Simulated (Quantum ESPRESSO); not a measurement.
# CrO2: valence-band photoemission, part 16 of 22

Aim: the valence spectrum of CrO2 from He I to hard X-rays, and which orbitals make each feature.

Quantum ESPRESSO 7.5; DFT, LDA, plane waves, ultrasoft GBRV pseudopotentials, scalar-relativistic (the session's first sound run).

So far. Step 9 (With a Hubbard U: bands): Of the bands kept, 3 cross the Fermi level on this path, both spins counted. Step 13 (Antiparallel moments: bands): Of the bands kept, 4 cross the Fermi level on this path, both spins counted.

### 17. Another Hubbard U: bands

Level of this step: DFT, LDA+U, plane waves, ultrasoft GBRV pseudopotentials, scalar-relativistic (Quantum ESPRESSO).

The bands are solved at chosen points on the fixed potential.

Input file bands.in:

```
&control
  calculation = 'bands'
  prefix = 'pes'
  outdir = './tmp'
  pseudo_dir = './pp'
  verbosity = 'high'
/
&system
  ibrav = 0
  nat = 6
  ntyp = 2
  ecutwfc = 40.0
  ecutrho = 200.0
  occupations = 'smearing'
  nbnd = 44
  smearing = 'fd'
  degauss = 0.00147
  nspin = 2
  starting_magnetization(1) = 0.214
/
&electrons
  conv_thr = 3.6e-08
  mixing_beta = 0.3
  electron_maxstep = 120
  diago_full_acc = .true.
/
ATOMIC_SPECIES
Cr 51.9961 cr_lda_v1.5.uspp.F.UPF
O 15.9990 o_lda_v1.2.uspp.F.UPF
CELL_PARAMETERS angstrom
 4.421000000 0.000000000 0.000000000
 0.000000000 4.421000000 0.000000000
 0.000000000 0.000000000 2.917000000
ATOMIC_POSITIONS crystal
Cr 0.500000000 0.500000000 0.500000000
Cr 0.000000000 0.000000000 0.000000000
O 0.801000000 0.199000000 0.500000000
O 0.699000000 0.699000000 0.000000000
O 0.199000000 0.801000000 0.500000000
O 0.301000000 0.301000000 0.000000000
K_POINTS crystal
93
 0.00000000 0.00000000 0.00000000 1
 0.00000000 0.05000000 0.00000000 1
 0.00000000 0.10000000 0.00000000 1
 0.00000000 0.15000000 0.00000000 1
 0.00000000 0.20000000 0.00000000 1
 0.00000000 0.25000000 0.00000000 1
 ! [... 85 more points ...]
 0.50000000 0.50000000 0.45000000 1
 0.50000000 0.50000000 0.50000000 1
HUBBARD (ortho-atomic)
U Cr-3d 5.2
```

Run with:

```sh
$ OMP_NUM_THREADS=1 mpirun -n 4 pw.x -nk 4 -in bands.in > bands.out
```

Log:

```text
[banner, memory and clock lines left out]
Program PWSCF v.7.5 starts

          URL

     Atomic positions and unit cell read from directory:
     ./tmp/pes.save/

     Message from routine setup:
     using ibrav=0 with symmetry is DISCOURAGED, use correct ibrav instead

     G-vector sticks info

     bravais-lattice index     =            0
     lattice parameter (alat)  =       8.3545  a.u.
     unit-cell volume          =     384.7460 (a.u.)^3
     number of atoms/cell      =            6
     number of atomic types    =            2
     number of electrons       =        52.00
     number of Kohn-Sham states=           44
     kinetic-energy cutoff     =      40.0000  Ry
     charge density cutoff     =     200.0000  Ry
     Exchange-correlation= SLA  PZ   NOGX NOGC
                           (   1   1   0   0   0   0   0)
     Hubbard projectors: ortho-atomic
     Hubbard parameters of DFT+U (Dudarev formulation) in eV:
     U(Cr-3d) =  5.2000

     Internal variables: lda_plus_u =T, lda_plus_u_kind = 0

     Internal variables: orbital_resolved =F, hub_pot_fix =F, apply_U = F

     celldm(1)=   8.354479  celldm(2)=   0.000000  celldm(3)=   0.000000
     celldm(4)=   0.000000  celldm(5)=   0.000000  celldm(6)=   0.000000

     crystal axes: (cart. coord. in units of alat)
               a(1) = (   1.000000   0.000000   0.000000 )
               a(2) = (   0.000000   1.000000   0.000000 )
               a(3) = (   0.000000   0.000000   0.659805 )

     reciprocal axes: (cart. coord. in units 2 pi/alat)
               b(1) = (  1.000000  0.000000  0.000000 )
               b(2) = (  0.000000  1.000000  0.000000 )
               b(3) = (  0.000000  0.000000  1.515598 )

     PseudoPot. # 1 for Cr read from file:
     ./pp/cr_lda_v1.5.uspp.F.UPF
     Pseudo is Ultrasoft + core correction, Zval = 14.0
     Generated by new atomic code, or converted to UPF format
     Using radial grid of  857 points,  6 beta functions with:
                l(1) =   0
                l(2) =   0
                l(3) =   1
                l(4) =   1
                l(5) =   2
                l(6) =   2
     Q(r) pseudized with  8 coefficients,  rinner =    0.950   0.950   0.950
                                                       0.950   0.950

     PseudoPot. # 2 for O  read from file:
     ./pp/o_lda_v1.2.uspp.F.UPF
     Pseudo is Ultrasoft + core correction, Zval =  6.0
     Generated by new atomic code, or converted to UPF format
     Using radial grid of  737 points,  5 beta functions with:
                l(1) =   0
                l(2) =   0
                l(3) =   1
                l(4) =   1
                l(5) =   2
     Q(r) pseudized with  8 coefficients,  rinner =    0.900   0.900   0.900
                                                       0.900   0.900

     atomic species   valence    mass     pseudopotential
     Cr               14.00    51.99610     Cr( 1.00)
     O                 6.00    15.99900     O ( 1.00)

     Starting magnetic structure
     atomic species   magnetization
     Cr              0.214
     O               0.000

     16 Sym. Ops., with inversion, found ( 8 have fractional translation)

                                    s                        frac. trans.

      isym =  1     identity

 cryst.   s( 1) = (     1          0          0      )
                  (     0          1          0      )
                  (     0          0          1      )

 cart.    s( 1) = (  1.0000000  0.0000000  0.0000000 )
                  (  0.0000000  1.0000000  0.0000000 )
                  (  0.0000000  0.0000000  1.0000000 )

      isym =  2     180 deg rotation - cart. axis [0,0,1]

 cryst.   s( 2) = (    -1          0          0      )
                  (     0         -1          0      )
                  (     0          0          1      )

 cart.    s( 2) = ( -1.0000000  0.0000000  0.0000000 )
                  (  0.0000000 -1.0000000  0.0000000 )
                  (  0.0000000  0.0000000  1.0000000 )

      isym =  3     180 deg rotation - cart. axis [0,1,0]

 cryst.   s( 3) = (    -1          0          0      )    f =(  0.5000000 )
                  (     0          1          0      )       (  0.5000000 )
                  (     0          0         -1      )       (  0.5000000 )

 cart.    s( 3) = ( -1.0000000  0.0000000  0.0000000 )    f =(  0.5000000 )
                  (  0.0000000  1.0000000  0.0000000 )       (  0.5000000 )
                  (  0.0000000  0.0000000 -1.0000000 )       (  0.3299027 )

      isym =  4     180 deg rotation - cart. axis [1,0,0]

 cryst.   s( 4) = (     1          0          0      )    f =(  0.5000000 )
                  (     0         -1          0      )       (  0.5000000 )
                  (     0          0         -1      )       (  0.5000000 )

 cart.    s( 4) = (  1.0000000  0.0000000  0.0000000 )    f =(  0.5000000 )
                  (  0.0000000 -1.0000000  0.0000000 )       (  0.5000000 )
                  (  0.0000000  0.0000000 -1.0000000 )       (  0.3299027 )

      isym =  5     180 deg rotation - cart. axis [1,1,0]

 cryst.   s( 5) = (     0          1          0      )
                  (     1          0          0      )
                  (     0          0         -1      )

 cart.    s( 5) = (  0.0000000  1.0000000  0.0000000 )
                  (  1.0000000  0.0000000  0.0000000 )
                  (  0.0000000  0.0000000 -1.0000000 )

      isym =  6     180 deg rotation - cart. axis [1,-1,0]

 cryst.   s( 6) = (     0         -1          0      )
                  (    -1          0          0      )
                  (     0          0         -1      )

 cart.    s( 6) = (  0.0000000 -1.0000000  0.0000000 )
                  ( -1.0000000  0.0000000  0.0000000 )
                  (  0.0000000  0.0000000 -1.0000000 )

      isym =  7      90 deg rotation - cart. axis [0,0,-1]

 cryst.   s( 7) = (     0         -1          0      )    f =(  0.5000000 )
                  (     1          0          0      )       (  0.5000000 )
                  (     0          0          1      )       (  0.5000000 )

 cart.    s( 7) = (  0.0000000  1.0000000  0.0000000 )    f =(  0.5000000 )
                  ( -1.0000000  0.0000000  0.0000000 )       (  0.5000000 )
                  (  0.0000000  0.0000000  1.0000000 )       (  0.3299027 )

      isym =  8      90 deg rotation - cart. axis [0,0,1]

 cryst.   s( 8) = (     0          1          0      )    f =(  0.5000000 )
                  (    -1          0          0      )       (  0.5000000 )
                  (     0          0          1      )       (  0.5000000 )

 cart.    s( 8) = (  0.0000000 -1.0000000  0.0000000 )    f =(  0.5000000 )
[...]
-0.707  0.000  0.000 -0.707 -0.000
      -0.707  0.000  0.000  0.707  0.000
       0.000  0.000  1.000  0.000 -0.000
       0.000  0.834  0.000 -0.000  0.551
     occupation matrix ns (before diag.):
       0.809 -0.000 -0.000  0.000 -0.269
      -0.000  0.642 -0.268  0.000  0.000
      -0.000 -0.268  0.642  0.000  0.000
       0.000  0.000  0.000  0.666 -0.000
      -0.269  0.000  0.000 -0.000  0.580
     SPIN  2
     eigenvalues:
       0.059  0.081  0.090  0.236  0.243
     eigenvectors (columns):
      -0.842 -0.000  0.000  0.000  0.539
      -0.000 -0.707 -0.000 -0.707  0.000
      -0.000  0.707 -0.000 -0.707  0.000
       0.000 -0.000  1.000 -0.000 -0.000
[...]
occupation matrix ns (before diag.):
[...]
------------------------ ATOM    2 ------------------------
     Tr[ns(  2)] (up, down, total) =   3.33914  0.71019  4.04932
     Atomic magnetic moment for atom   2 =   2.62895
     SPIN  1
     eigenvalues:
[...]
eigenvectors (columns):
[...]
occupation matrix ns (before diag.):
[...]
SPIN  2
     eigenvalues:
[...]
eigenvectors (columns):
[...]
-0.000 -0.707  0.000 -0.707  0.000
       0.000  0.000  1.000 -0.000 -0.000
       0.539  0.000  0.000  0.000  0.842
     occupation matrix ns (before diag.):
       0.113 -0.000 -0.000  0.000 -0.083
      -0.000  0.159 -0.077  0.000  0.000
      -0.000 -0.077  0.159  0.000  0.000
       0.000  0.000  0.000  0.090 -0.000
      -0.083  0.000  0.000 -0.000  0.189

     Number of occupied Hubbard levels =    8.0986

     Atomic wfc used for Hubbard projectors are orthogonalized

     Starting wfcs are   36 randomized atomic wfcs +    8 random wfcs

     Band Structure Calculation
     Davidson diagonalization with overlap

     Computing kpt #:     1  of    47 on this pool

     Computing kpt #:     2  of    47 on this pool

     Computing kpt #:     3  of    47 on this pool

     Computing kpt #:     4  of    47 on this pool

     Computing kpt #:     5  of    47 on this pool

     Computing kpt #:     6  of    47 on this pool

     Computing kpt #:     7  of    47 on this pool

     Computing kpt #:     8  of    47 on this pool

     Computing kpt #:     9  of    47 on this pool

     Computing kpt #:    10  of    47 on this pool

     Computing kpt #:    11  of    47 on this pool

     Computing kpt #:    12  of    47 on this pool

     Computing kpt #:    13  of    47 on this pool

     Computing kpt #:    14  of    47 on this pool

     Computing kpt #:    15  of    47 on this pool

     Computing kpt #:    16  of    47 on this pool

[...]
c_bands:  1 eigenvalues not converged

[...]
Computing kpt #:    40  of    47 on this pool

     Computing kpt #:    41  of    47 on this pool

     Computing kpt #:    42  of    47 on this pool

     Computing kpt #:    43  of    47 on this pool

     Computing kpt #:    44  of    47 on this pool

     Computing kpt #:    45  of    47 on this pool

     Computing kpt #:    46  of    47 on this pool

     Computing kpt #:    47  of    47 on this pool

     ethr =  6.92E-11,  avg # of iterations = 25.6

     End of band structure calculation

 ------ SPIN UP ------------

          k = 0.0000 0.0000 0.0000 (  1663 PWs)   bands (ev):

   -62.6930 -62.6873 -34.4222 -34.4222 -34.3420 -34.3420 -34.1755 -34.1596
    -8.9066  -6.9933  -6.5904  -6.5904   2.1619   3.1565   3.5884   5.0791
     5.0791   6.7127   6.7127   6.8545   7.1585   7.4070   7.4070   7.4361
     8.0964   9.0289   9.4812   9.4812  10.0942  10.9931  11.7399  14.2421
    14.2421  15.2615  17.8578  20.9887  20.9887  23.8407  24.8410  25.2725
    27.7407  29.1813  29.1813  29.1820

          k = 0.0000 0.0500 0.0000 (  1647 PWs)   bands (ev):

   -62.6930 -62.6874 -34.4220 -34.4220 -34.3422 -34.3422 -34.1754 -34.1597
    -8.8961  -7.0003  -6.5993  -6.5918   2.1805   3.1617   3.6069   5.0833
     5.0870   6.6170   6.6890   6.9282   7.0484   7.3797   7.4576   7.5238
     8.0874   9.0458   9.4546   9.4753  10.0830  10.9831  11.7842  14.2344
    14.2372  15.2488  17.8946  20.9953  21.0064  23.8385  24.8341  25.2855
    27.7285  29.1610  29.1967  29.2094

          k = 0.0000 0.1000 0.0000 (  1637 PWs)   bands (ev):

   -62.6928 -62.6875 -34.4215 -34.4215 -34.3428 -34.3427 -34.1751 -34.1599
    -8.8649  -7.0235  -6.6230  -6.5958   2.2347   3.1765   3.6627   5.0958
     5.1104   6.4632   6.6249   6.8743   7.0136   7.3026   7.5143   7.7178
     8.0607   9.0913   9.3833   9.4619  10.0504  10.9530  11.9095  14.2122
    14.2230  15.2104  18.0025  21.0120  21.0597  23.8292  24.8163  25.3232
    27.6905  29.1039  29.2350  29.2808

          k = 0.0000 0.1500 0.0000 (  1637 PWs)   bands (ev):

   -62.6927 -62.6876 -34.4207 -34.4206 -34.3437 -34.3436 -34.1747 -34.1604
[...]
27.6332  29.0207  29.2693  29.3955

          k = 0.0000 0.2000 0.0000 (  1643 PWs)   bands (ev):

[...]
27.5652  28.9282  29.2493  29.5541

          k = 0.0000 0.2500 0.0000 (  1637 PWs)   bands (ev):

[...]
27.4966  28.8476  29.1129  29.7549

          k = 0.0000 0.3000 0.0000 (  1651 PWs)   bands (ev):

[...]
27.4365  28.8024  28.8380  29.9956

          k = 0.0000 0.3500 0.0000 (  1655 PWs)   bands (ev):

[...]
27.3958  28.4746  28.8156  30.2727

          k = 0.0000 0.4000 0.0000 (  1655 PWs)   bands (ev):

[...]
27.3869  28.1005  28.9054  30.1038

          k = 0.0000 0.4500 0.0000 (  1656 PWs)   bands (ev):

[...]
27.4304  27.7807  29.0814  29.6891

          k = 0.0000 0.5000 0.0000 (  1660 PWs)   bands (ev):

[...]
27.5547  27.5547  29.3446  29.3446

          k = 0.0500 0.5000 0.0000 (  1650 PWs)   bands (ev):

[...]
27.5501  27.5501  29.3813  29.3813

          k = 0.1000 0.5000 0.0000 (  1658 PWs)   bands (ev):

[...]
27.5354  27.5354  29.4802  29.4802

          k = 0.1500 0.5000 0.0000 (  1648 PWs)   bands (ev):

[...]
27.5123  27.5123  29.6104  29.6104

          k = 0.2000 0.5000 0.0000 (  1654 PWs)   bands (ev):

[...]
27.4839  27.4839  29.7276  29.7276

          k = 0.2500 0.5000 0.0000 (  1658 PWs)   bands (ev):

[...]
27.4568  27.4568  29.7818  29.7818

[...]
k = 0.0000 0.0000 0.7578 (  1644 PWs)   bands (ev):

[...]
26.5848  26.5848  27.1644  27.1644

          k = 0.0000 0.0500 0.7578 (  1636 PWs)   bands (ev):

[...]
26.5729  26.5729  27.1748  27.1748

          k = 0.0000 0.1000 0.7578 (  1632 PWs)   bands (ev):

[...]
26.5494  26.5494  27.1809  27.1809

          k = 0.0000 0.1500 0.7578 (  1638 PWs)   bands (ev):

[...]
26.5335  26.5335  27.1411  27.1411

          k = 0.0000 0.2000 0.7578 (  1646 PWs)   bands (ev):

[...]
26.5336  26.5336  27.0440  27.0440

          k = 0.0000 0.2500 0.7578 (  1638 PWs)   bands (ev):

[...]
26.5504  26.5504  26.9103  26.9103

          k = 0.0000 0.3000 0.7578 (  1646 PWs)   bands (ev):

[...]
5.4677   5.4677   6.2937   6.2937   6.9066   6.9066   7.0854   7.0854
     7.7789   7.7789   9.2638   9.2638  10.6360  10.6360  12.3852  12.3852
    14.5357  14.5357  22.3410  22.3410  24.3972  24.3972  25.6887  25.6887
    26.5805  26.5805  26.7695  26.7695

          k = 0.0000 0.3500 0.7578 (  1642 PWs)   bands (ev):

   -62.6765 -62.6765 -34.4051 -34.4051 -34.3334 -34.3334 -34.3165 -34.3165
    -7.1614  -7.1614  -6.8347  -6.8347   3.1727   3.1727   4.7965   4.7965
     5.5217   5.5217   6.2583   6.2583   6.9592   6.9592   7.1004   7.1004
     7.8060   7.8060   9.1002   9.1002  10.6734  10.6734  12.3100  12.3100
    14.6876  14.6876  22.3401  22.3401  24.2369  24.2369  25.8474  25.8474
    26.6128  26.6128  26.6593  26.6593

[... further rows ...]
```

It took 36 s on 4 MPI ranks of Arm Neoverse V1, shared host; 2.4 min of CPU time.

The electronic bands at the labelled points (eV, zero at the Fermi level; # counts the bands kept):

```csv
point,up #15,up #16,up #17,up #18,down #9,down #10,down #11,down #12
Γ,-0.43,-0.43,0.19,1.08,-1.20,-0.95,-0.95,-0.53
halfway,-0.64,-0.45,-0.02,0.84,-1.87,-1.54,-1.29,-0.79
X,-0.76,-0.76,0.28,0.28,-2.21,-2.21,-1.31,-1.31
halfway,-1.15,-1.15,0.80,0.80,-2.12,-2.12,-1.63,-1.63
M,-1.42,-1.42,1.07,1.07,-2.04,-2.04,-1.78,-1.78
halfway,-0.62,-0.58,0.39,0.96,-2.36,-1.70,-1.49,-1.01
Γ,-0.43,-0.43,0.19,1.08,-1.20,-0.95,-0.95,-0.53
halfway,-0.32,0.09,0.09,0.77,-2.62,-1.78,-1.78,-1.18
Z,0.03,0.03,0.44,0.44,-3.04,-3.04,-2.06,-2.06
halfway,-0.48,-0.48,0.68,0.68,-2.40,-2.40,-2.13,-2.13
R,-1.13,-1.13,0.81,0.81,-2.40,-2.40,-1.67,-1.67
halfway,-0.82,-0.82,0.56,0.56,-2.07,-2.07,-1.42,-1.42
A,-0.21,-0.21,0.02,0.02,-1.84,-1.84,-1.15,-1.15
halfway,-0.84,-0.01,0.09,0.84,-2.45,-1.98,-1.90,-1.79
Z,0.03,0.03,0.44,0.44,-3.04,-3.04,-2.06,-2.06
jump to X,-0.76,-0.76,0.28,0.28,-2.21,-2.21,-1.31,-1.31
halfway,-0.50,-0.50,0.35,0.35,-2.35,-2.35,-1.37,-1.37
R,-1.13,-1.13,0.81,0.81,-2.40,-2.40,-1.67,-1.67
jump to M,-1.42,-1.42,1.07,1.07,-2.04,-2.04,-1.78,-1.78
halfway,-1.07,-1.07,0.61,0.61,-2.18,-2.18,-1.97,-1.97
A,-0.21,-0.21,0.02,0.02,-1.84,-1.84,-1.15,-1.15
```

Of the bands kept, 3 cross the Fermi level on this path, both spins counted.

(Part 16 of 22 ends here.)

[Logs are printed without paths, hosts, clocks, repeated set-up lines and the standing remarks that a program may print on its own settings, such as how far it seeks lower states.]

[Hosts, paths, dates, database ids (printed as entryN), source tags and the programs' standing remarks are cut or masked in the printed files.]

[Maps of the electrostatic potential energy from the unnamed code leave out the sawtooth potential of an applied field or a dipole correction, so their vacuum need not be flat; work functions include it.]

[Peak lists hold at most the 14 tallest peaks of each spectrum; further lines can be left out.]
